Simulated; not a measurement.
# Zr7NbB16 (Zr on 88 % of the Nb sites, one arrangement): spectral function in the small cell's zone

How much of the parent's band structure survives the second element in Zr7NbB16 (Zr on 88 % of the Nb sites, one arrangement)?

Calculated with an electronic-structure code; DFT, PBEsol, plane-wave PAW, default files, scalar-relativistic, in the first sound run; inputs show where later runs differ.

The structure was built from a prototype and need not be the compound's stable phase.

### Step 1. Set-up

It takes space group Fmmm (No. 69, orthorhombic). Conventional cell: a = 7.009 Å, b = 10.945 Å, c = 12.638 Å, α = 90.00°, β = 90.00°, γ = 90.00°. Nearest to Zr lie 12 B at 2.53 Å. Zr has 12 B at 2.53 Å nearest. Nearest to Nb lie 12 B at 2.53 Å. Nearest to B lie 3 B at 1.82 Å and 5 Zr at 2.53 Å and 1 Nb at 2.53 Å. Nearest to B lie 3 B at 1.82 Å and 5 Zr at 2.53 Å and 1 Nb at 2.53 Å. It derives from NbB2. How the cell was made: substitutional alloy; site: Nb; solute: Zr; fraction 0.875; sites picked by the rule 'layered', which a small cell need not show; lattice typed at the start. Farther neighbours are not listed.

### Step 2. Relaxation

Atoms near a foreign or missing neighbour move off the ideal sites, so they are relaxed first.

File input.yaml:

```yaml
crystal:
  lattice:
    - [-4.73925, 2.7362072633, 3.504625]
    - [-4.73925, 2.7362072633, -3.504625]
    - [-3.1595, -5.4724145265, 3.504625]
  atoms:
    - { symbol: Zr, position: [0.875, 0.625, 0.75] }
    - { symbol: Zr, position: [0.375, 0.125, 0.75] }
    - { symbol: Zr, position: [0.25, 0.75, 0.5] }
    - { symbol: Zr, position: [0.75, 0.25, 0.5] }
    - { symbol: Zr, position: [0.625, 0.875, 0.25] }
    - { symbol: Nb, position: [0.125, 0.375, 0.25] }
    - { symbol: Zr, position: [0.5, 0.5, 0.0] }
    - { symbol: Zr, position: [0.0, 0.0, 0.0] }
    - { symbol: B, position: [0.1666666666, 0.1666666666, 0.5] }
    - { symbol: B, position: [0.6666666666, 0.6666666667, 0.5] }
    - { symbol: B, position: [0.5416666667, 0.2916666667, 0.25] }
    - { symbol: B, position: [0.0416666666, 0.7916666667, 0.25] }
    - { symbol: B, position: [0.9166666666, 0.4166666667, 0.0] }
    - { symbol: B, position: [0.4166666666, 0.9166666667, 0.0] }
    - { symbol: B, position: [0.7916666666, 0.0416666667, 0.75] }
    - { symbol: B, position: [0.2916666666, 0.5416666666, 0.75] }
    - { symbol: B, position: [0.3333333334, 0.3333333333, 0.5] }
    - { symbol: B, position: [0.8333333334, 0.8333333334, 0.5] }
    - { symbol: B, position: [0.7083333333, 0.4583333334, 0.25] }
    - { symbol: B, position: [0.2083333334, 0.9583333334, 0.25] }
    - { symbol: B, position: [0.0833333334, 0.5833333333, 0.0] }
    - { symbol: B, position: [0.5833333333, 0.0833333333, 0.0] }
    - { symbol: B, position: [0.9583333334, 0.2083333333, 0.75] }
    - { symbol: B, position: [0.4583333334, 0.7083333334, 0.75] }
kpoints:
  mp_grid: { grid: [6, 6, 6] }
scf:
  occupations: { method: fermi_dirac, width: 0.05 }
  n_extra_bands: 25
hamiltonian:
  xc: pbesol
  pseudopotentials: { kind: paw }
output:
  forces: true
relax:
  f_tol: 0.04
  max_steps: 40
```

Started as:

```bash
> dft run input.yaml --threads 4 --pin off --max-ram 12288MiB --backend cpu --events-out ev --progress --plain --runs-dir out
```

Numbers of over 12 decimals in the logs are rounded to 6 here.

Output:

```text
scf.n_extra_bands = 25 over 73 filled bands (N_el = 145.0): the run solves 98 bands
Engine: dft, x86_64-unknown-linux-gnu
Pseudopotentials: kind: paw
Pseudopotential: Zr, paw, valence charge 12, recommended cutoff 420 eV (normal), Zr.paw
Pseudopotential: Nb, paw, valence charge 13, recommended cutoff 420 eV (normal), Nb.paw
Pseudopotential: B, paw, valence charge 3, recommended cutoff 420 eV (normal), B.paw
Functional definition: PBEsol
  exchange = pbesol_x
  correlation = pbesol_c
Crystal: 24 atoms, lattice volume = 242.381 Å³
Basis set: ecut = 420 eV, 4701 PW (Γ), exchange–correlation on 90×90×100 points (8 copies of the dense FFT grid, shifted against one another)
Bands: 98, of which v1, the nominal top of the filled ones, is band 73 counted from 1 (72 counted from 0)
Symmetry: 8 space group operations
Space group: Fmmm (ITA 69), of the structure as read, at distance tolerance 6.2e-5 Å
k-points: 46 of 216
Non-local potential: Zr, projectors of the file, l = 0: 3, l = 1: 2, l = 2: 2, l = 3: 2
Non-local potential: Nb, projectors of the file, l = 0: 3, l = 1: 2, l = 2: 2, l = 3: 1
Non-local potential: B, projectors of the file, l = 0: 2, l = 1: 2, l = 2: 1
PAW form: soft (Blöchl's): semilocal exchange-correlation on the pseudo side does not see the compensation charge
PAW frozen core: Zr, regenerated for the run's functional, and the local potential with it (the file was generated under x = pbe(κ = 0.804, μ = 0.219515), c = pbe(β = 0.066725))
PAW frozen core: Nb, regenerated for the run's functional, and the local potential with it (the file was generated under x = pbe(κ = 0.804, μ = 0.219515), c = pbe(β = 0.066725))
PAW frozen core: B, regenerated for the run's functional, and the local potential with it (the file was generated under x = pbe(κ = 0.804, μ = 0.219515), c = pbe(β = 0.066725))
PAW one-centre angular grid: Zr, 590 points (default); XC on 64 Gauss nodes
PAW one-centre angular grid: Nb, 590 points (default); XC on 64 Gauss nodes
PAW one-centre angular grid: B, 110 points (default); XC on 64 Gauss nodes
Initial density: superposition of atomic densities (neutral atoms: chi_scale 0, normalization atom), corrected by the library's trained network
Initial wavefunctions: pseudopotential atomic-orbital guess
Functional: x = pbesol(κ = 0.804, μ = 0.123457), c = pbesol(β = 0.046)
SCF iter   1: F=—  HF=-35863.712058 eV  |F-HF|=—  |Δ(HF+E_count)|=         —  Δρ=5.45e-3  dr2=1.44e-1  ethr=1.77e-3  ⟨swp⟩=5.5  Hψ=17879  notcnv=0  defer=272
preconditioner: auto → Kerker (q_TF=auto, 2.504 Å⁻¹)  [metal: Δε(μ)=0.030 eV  Ē_g=8.250 eV  σ=0.050 eV  W_gap=0.15  n_scr=70 (ndim 8)  ℏωp=21.5 eV  f_vac=0.000  D(μ)=4.18/eV (n_scr^D=16)]
SCF iter   2: F=—  HF=-35863.687559 eV  |F-HF|=—  |Δ(HF+E_count)|=   2.45e-2  Δρ=3.16e-3  dr2=5.15e-2  ethr=9.92e-5  ⟨swp⟩=1.0  Hψ=5199  notcnv=0  defer=488
SCF iter   3: F=—  HF=-35863.673993 eV  |F-HF|=—  |Δ(HF+E_count)|=   1.36e-2  Δρ=3.08e-4  dr2=4.79e-4  ethr=3.55e-5  ⟨swp⟩=2.0  Hψ=5710  notcnv=0  defer=488
SCF iter   4: F=—  HF=-35863.673844 eV  |F-HF|=—  |Δ(HF+E_count)|=   1.49e-4  Δρ=8.23e-5  dr2=2.11e-5  ethr=3.30e-7  ⟨swp⟩=2.0  Hψ=5558  notcnv=0  defer=498
iter 5 did not close the SCF: its close was put off for the readings that it lacked (scf_convergence_deferred on its scf_iter line)
SCF iter   5: F=-35863.673838 eV  HF=-35863.673839 eV  |F-HF|=1.19e-6  |Δ(HF+E_count)|=   5.03e-6  Δρ=1.57e-5  dr2=1.50e-6  ethr=1.45e-8  ⟨swp⟩=2.0  Hψ=6378  notcnv=0  defer=518
SCF iter   6: F=-35863.673838 eV  HF=-35863.673838 eV  |F-HF|=1.96e-8  |Δ(HF+E_count)|=   3.46e-7  Δρ=2.81e-6  dr2=2.93e-8  ethr=1.03e-9  ⟨swp⟩=1.7  Hψ=11396  notcnv=0
SCF 1 converged in 6 iterations: F = -35863.673838 eV  dr2 = 2.93e-8
  greatest PAW one-centre occupation: 0.998 electrons in one spin orbital (limit 2), on the Nb atom at site 5 (counted from 0), in its partial waves of l = 0
relax step   1: F+E_penalty+E_count = -35863.67383841 eV  Δ(F+E_penalty+E_count) = +0.000e0 eV  max|allowed force component| = 1.641e-1 eV/Å  Δτ_max = 0.0000 Å  (6 SCF iters, dr2 threshold 4.00e-5 eV, accepted)
Initial density: handed on by an earlier stage of this run
Initial wavefunctions: those handed on with the density
iter 1 solved again at ethr=4.50e-5 eV; its pass at ethr=3.10e-3 eV (dr2=6.53e-2 eV) is discarded
SCF iter   1: F=—  HF=-35863.688211 eV  |F-HF|=—  |Δ(HF+E_count)|=         —  Δρ=2.34e-3  dr2=6.33e-2  ethr=4.50e-5  ⟨swp⟩=1.0  Hψ=11223  notcnv=0  defer=664
preconditioner: auto → Kerker (q_TF=auto, 2.504 Å⁻¹)  [metal: Δε(μ)=0.036 eV  Ē_g=8.289 eV  σ=0.050 eV  W_gap=0.18  n_scr=70 (ndim 8)  ℏωp=21.5 eV  f_vac=0.000  D(μ)=4.16/eV (n_scr^D=16)]
SCF iter   2: F=—  HF=-35863.681424 eV  |F-HF|=—  |Δ(HF+E_count)|=   6.79e-3  Δρ=1.45e-3  dr2=2.79e-2  ethr=4.36e-5  ⟨swp⟩=1.0  Hψ=3838  notcnv=0  defer=664
SCF iter   3: F=—  HF=-35863.676130 eV  |F-HF|=—  |Δ(HF+E_count)|=   5.29e-3  Δρ=2.47e-4  dr2=2.10e-4  ethr=1.92e-5  ⟨swp⟩=2.0  Hψ=5254  notcnv=0  defer=664
SCF iter   4: F=—  HF=-35863.676029 eV  |F-HF|=—  |Δ(HF+E_count)|=   1.01e-4  Δρ=3.28e-5  dr2=6.79e-6  ethr=1.45e-7  ⟨swp⟩=2.0  Hψ=5555  notcnv=0  defer=664
iter 5 did not close the SCF: its close was put off for the readings that it lacked (scf_convergence_deferred on its scf_iter line)
SCF iter   5: F=-35863.676028 eV  HF=-35863.676028 eV  |F-HF|=1.10e-7  |Δ(HF+E_count)|=   1.32e-6  Δρ=6.61e-6  dr2=1.69e-7  ethr=4.69e-9  ⟨swp⟩=2.0  Hψ=5770  notcnv=0  defer=664
SCF iter   6: F=-35863.676028 eV  HF=-35863.676028 eV  |F-HF|=4.96e-9  |Δ(HF+E_count)|=   3.03e-8  Δρ=1.13e-6  dr2=6.69e-9  ethr=1.16e-10  ⟨swp⟩=2.0  Hψ=11725  notcnv=0
SCF 2 converged in 6 iterations: F = -35863.676028 eV  dr2 = 6.69e-9
relax step   2: F+E_penalty+E_count = -35863.67602768 eV  Δ(F+E_penalty+E_count) = -2.189e-3 eV  max|allowed force component| = 3.080e-1 eV/Å  Δτ_max = 0.0182 Å  (6 SCF iters, dr2 threshold 1.68e-6 eV, accepted)
SCF iter   1: F=—  HF=-35863.690246 eV  |F-HF|=—  |Δ(HF+E_count)|=         —  Δρ=1.23e-3  dr2=1.72e-2  ethr=1.13e-4  ⟨swp⟩=2.0  Hψ=6983  notcnv=0  defer=662
preconditioner: auto → Kerker (q_TF=auto, 2.504 Å⁻¹)  [metal: Δε(μ)=0.023 eV  Ē_g=8.290 eV  σ=0.050 eV  W_gap=0.11  n_scr=70 (ndim 8)  ℏωp=21.5 eV  f_vac=0.000  D(μ)=4.27/eV (n_scr^D=16)]
SCF iter   2: F=—  HF=-35863.688415 eV  |F-HF|=—  |Δ(HF+E_count)|=   1.83e-3  Δρ=7.59e-4  dr2=7.38e-3  ethr=1.19e-5  ⟨swp⟩=1.1  Hψ=5205  notcnv=0  defer=655
SCF iter   3: F=—  HF=-35863.686916 eV  |F-HF|=—  |Δ(HF+E_count)|=   1.50e-3  Δρ=1.32e-4  dr2=9.94e-5  ethr=5.09e-6  ⟨swp⟩=2.0  Hψ=5208  notcnv=0  defer=655
SCF iter   4: F=—  HF=-35863.686840 eV  |F-HF|=—  |Δ(HF+E_count)|=   7.56e-5  Δρ=2.78e-5  dr2=2.91e-6  ethr=6.85e-8  ⟨swp⟩=2.0  Hψ=5843  notcnv=0  defer=655
iter 5 did not close the SCF: its close was put off for the readings that it lacked (scf_convergence_deferred on its scf_iter line)
SCF iter   5: F=-35863.686840 eV  HF=-35863.686840 eV  |F-HF|=5.10e-8  |Δ(HF+E_count)|=   6.03e-7  Δρ=4.09e-6  dr2=7.28e-8  ethr=2.00e-9  ⟨swp⟩=2.0  Hψ=5530  notcnv=0  defer=655
SCF iter   6: F=-35863.686840 eV  HF=-35863.686840 eV  |F-HF|=2.66e-9  |Δ(HF+E_count)|=   1.31e-8  Δρ=8.00e-7  dr2=3.57e-9  ethr=5.02e-11  ⟨swp⟩=1.0  Hψ=9952  notcnv=0
SCF 3 converged in 6 iterations: F = -35863.686840 eV  dr2 = 3.57e-9
relax step   3: F+E_penalty+E_count = -35863.68683972 eV  Δ(F+E_penalty+E_count) = -1.081e-2 eV  max|allowed force component| = 6.103e-2 eV/Å  Δτ_max = 0.0118 Å  (6 SCF iters, dr2 threshold 5.93e-6 eV, accepted)
SCF iter   1: F=—  HF=-35863.688299 eV  |F-HF|=—  |Δ(HF+E_count)|=         —  Δρ=5.00e-4  dr2=1.17e-3  ethr=1.87e-5  ⟨swp⟩=2.1  Hψ=6789  notcnv=0  defer=655
preconditioner: auto → Kerker (q_TF=auto, 2.504 Å⁻¹)  [metal: Δε(μ)=0.027 eV  Ē_g=8.290 eV  σ=0.050 eV  W_gap=0.13  n_scr=70 (ndim 8)  ℏωp=21.5 eV  f_vac=0.000  D(μ)=4.25/eV (n_scr^D=16)]
SCF iter   2: F=—  HF=-35863.688079 eV  |F-HF|=—  |Δ(HF+E_count)|=   2.20e-4  Δρ=2.94e-4  dr2=4.35e-4  ethr=8.08e-7  ⟨swp⟩=1.3  Hψ=5216  notcnv=0  defer=655
SCF iter   3: F=—  HF=-35863.687940 eV  |F-HF|=—  |Δ(HF+E_count)|=   1.39e-4  Δρ=2.51e-5  dr2=2.23e-6  ethr=3.00e-7  ⟨swp⟩=2.0  Hψ=5559  notcnv=0  defer=655
SCF iter   4: F=—  HF=-35863.687887 eV  |F-HF|=—  |Δ(HF+E_count)|=   5.30e-5  Δρ=5.70e-6  dr2=9.52e-8  ethr=1.54e-9  ⟨swp⟩=2.0  Hψ=5707  notcnv=0  defer=655
iter 5 did not close the SCF: its close was put off for the readings that it lacked (scf_convergence_deferred on its scf_iter line)
SCF iter   5: F=-35863.687887 eV  HF=-35863.687887 eV  |F-HF|=1.65e-9  |Δ(HF+E_count)|=   2.48e-8  Δρ=8.56e-7  dr2=2.80e-9  ethr=6.57e-11  ⟨swp⟩=2.0  Hψ=5795  notcnv=0  defer=655
SCF iter   6: F=-35863.687887 eV  HF=-35863.687887 eV  |F-HF|=2.91e-11  |Δ(HF+E_count)|=  3.35e-10  Δρ=1.60e-7  dr2=7.49e-11  ethr=1.93e-12  ⟨swp⟩=1.3  Hψ=10894  notcnv=0
SCF 4 converged in 6 iterations: F = -35863.687887 eV  dr2 = 7.49e-11
relax step   4: F+E_penalty+E_count = -35863.68788735 eV  Δ(F+E_penalty+E_count) = -1.048e-3 eV  max|allowed force component| = 1.455e-3 eV/Å  Δτ_max = 0.0034 Å  (6 SCF iters, accepted)
SCF converged after 6 iterations
Free energy (F): -35863.687887 eV
Harris-Foulkes:  -35863.687887 eV  (|F-HF|=2.91e-11)
Internal energy: -35863.653390 eV  (E = F + TS)
E sigma→0 (E₀):  -35863.670639 eV
Entropy (-TS):   -0.034497 eV (-1.437 meV/atom)
Fermi energy:    16.211708 eV
--- Per-component energies (eV) ---
  E_band       = -203.417597
  E_kinetic    = 3540.866274
  E_local      = -4626.328295  (includes V_loc(G=0)·N_el)
  E_nonlocal   = 857.650353
  E_hartree    = 1465.256305
  E_xc         = -1833.650133
  E_vxc        = -2186.714144  (∫ρ·V_xc dr)
  E_paw        = -24523.379290  (= ΣΔE_a)
  E_vpaw       = -719.404552  (= ΣTr[D̂ρ^β])
  E_aug_tail   = 0.000111  (compensation charges beyond the density's cutoff)
  E_ewald      = -10745.652842
  E_core_change = 1.584127  (= ΣΔE_core)
  E_smearing   = -0.034497  (= −TS)
  E_closure    = 0.000000  (closes the sum)
  Σ components = -35863.687887   (vs F -35863.687887, Δ=0.00e0)
--- Forces (eV/Å), atoms counted from 1 ---
  atom   1  Zr     0.00042060     0.00072851     0.00000000
  atom   2  Zr    -0.00042060    -0.00072851    -0.00000000
  atom   3  Zr    -0.00106351    -0.00069418    -0.00000000
  atom   4  Zr    -0.00006942    -0.00126812     0.00000000
  atom   5  Zr     0.00000000     0.00000000    -0.00000000
  atom   6  Nb     0.00000000     0.00000000     0.00000000
  atom   7  Zr     0.00006942     0.00126812    -0.00000000
  atom   8  Zr     0.00106351     0.00069418     0.00000000
  atom   9  B     -0.00023010    -0.00145545    -0.00136641
  atom  10  B     -0.00023010    -0.00145545     0.00136641
  atom  11  B     -0.00048173     0.00027813    -0.00131331
  atom  12  B     -0.00048173     0.00027813     0.00131331
  atom  13  B      0.00114541     0.00092700     0.00136641
  atom  14  B      0.00114541     0.00092700    -0.00136641
  atom  15  B     -0.00073769     0.00042591     0.00000000
  atom  16  B     -0.00073769     0.00042591     0.00000000
  atom  17  B     -0.00114541    -0.00092700    -0.00136641
  atom  18  B     -0.00114541    -0.00092700     0.00136641
  atom  19  B      0.00048173    -0.00027813     0.00131331
  atom  20  B      0.00048173    -0.00027813    -0.00131331
  atom  21  B      0.00023010     0.00145545     0.00136641
  atom  22  B      0.00023010     0.00145545    -0.00136641
  atom  23  B      0.00073769    -0.00042591    -0.00000000
  atom  24  B      0.00073769    -0.00042591    -0.00000000
  max |Σ_I F_I| component: 5.55e-17 eV/Å
--- Relaxed structure (4 steps of the walk, 4 accepted, 0 SCFs on fresh bases) ---
  F+E_penalty+E_count = -35863.68788735 eV   max|allowed force component| = 1.455e-3 eV/Å
  atoms:
    - { symbol: Zr, position: [0.875419, 0.624581, 0.749163] }
    - { symbol: Zr, position: [0.374581, 0.125419, 0.750837] }
    - { symbol: Zr, position: [0.250485, 0.749554, 0.499069] }
    - { symbol: Zr, position: [0.750446, 0.249515, 0.499069] }
    - { symbol: Zr, position: [0.625, 0.875, 0.250000] }
    - { symbol: Nb, position: [0.125000, 0.375, 0.250000] }
    - { symbol: Zr, position: [0.499554, 0.500485, 0.000930508] }
    - { symbol: Zr, position: [-0.000484859, 0.000445648, 0.000930508] }
    - { symbol: B, position: [0.166624, 0.167490, 0.498723] }
    - { symbol: B, position: [0.668767, 0.665347, 0.498723] }
    - { symbol: B, position: [0.540238, 0.291698, 0.250000] }
    - { symbol: B, position: [0.041698, 0.790238, 0.250000] }
    - { symbol: B, position: [0.917490, 0.416624, 0.00127714] }
    - { symbol: B, position: [0.415347, 0.918767, 0.00127714] }
    - { symbol: B, position: [0.791617, 0.041617, 0.75] }
    - { symbol: B, position: [0.291617, 0.541617, 0.75] }
    - { symbol: B, position: [0.332510, 0.333376, 0.498723] }
    - { symbol: B, position: [0.834653, 0.831233, 0.498723] }
    - { symbol: B, position: [0.709762, 0.458302, 0.250000] }
    - { symbol: B, position: [0.208302, 0.959762, 0.250000] }
    - { symbol: B, position: [0.083376, 0.582510, 0.00127714] }
    - { symbol: B, position: [0.581233, 0.084653, 0.00127714] }
    - { symbol: B, position: [0.958383, 0.208383, 0.750000] }
    - { symbol: B, position: [0.458383, 0.708383, 0.750000] }
```

The job ended after 59 s (4 threads of AMD EPYC 7R43, shared host; peak memory 1.6 GiB).

Relaxation path:

| step | energy less that of the first step (eV) | largest force component (eV/Å) |
| --- | --- | --- |
| 1 | 0.0000 | 0.1641 |
| 2 | -0.0022 | 0.3080 |
| 3 | -0.0130 | 0.0610 |
| 4 | -0.0140 | 0.0015 |

Forces are held to the 8 operations that the run works with; a distortion that breaks them can't arise in this run.

The atoms that moved most (Å):

| atom | dx | dy | dz | length |
| --- | --- | --- | --- | --- |
| B10 | 0.000 | 0.009 | 0.008 | 0.012 |
| B17 | 0.008 | 0.005 | -0.008 | 0.012 |
| B13 | -0.008 | -0.005 | 0.008 | 0.012 |
| B18 | 0.008 | 0.005 | 0.008 | 0.012 |
| B9 | 0.000 | 0.009 | -0.008 | 0.012 |
| B22 | 0.000 | -0.009 | -0.008 | 0.012 |
| B21 | 0.000 | -0.009 | 0.008 | 0.012 |
| B14 | -0.008 | -0.005 | -0.008 | 0.012 |

Numbers from this step:

| Item | Value |
| --- | --- |
| free energy | -35863.6879 eV |
| energy at zero smearing | -35863.6706 eV |
| smearing term TS | 0.03450 eV |
| Fermi energy | 16.21 eV |
| symmetry operations | 8 |

The relaxation ends 0.6 meV an atom lower, with a largest force component of 0.0015 eV/Å.

(Continued in part 2 of 3.)

[Logs are printed without paths, hosts, clocks, repeated set-up lines and the standing remarks that a program may print on its own settings, such as how far it seeks lower states.]

[Hosts, paths, dates, database ids (printed as entryN), source tags and the programs' standing remarks are cut or masked in the printed files.]

[Maps of the electrostatic potential energy from the program leave out the sawtooth potential of an applied field or a dipole correction, so their vacuum need not be flat; work functions include it.]
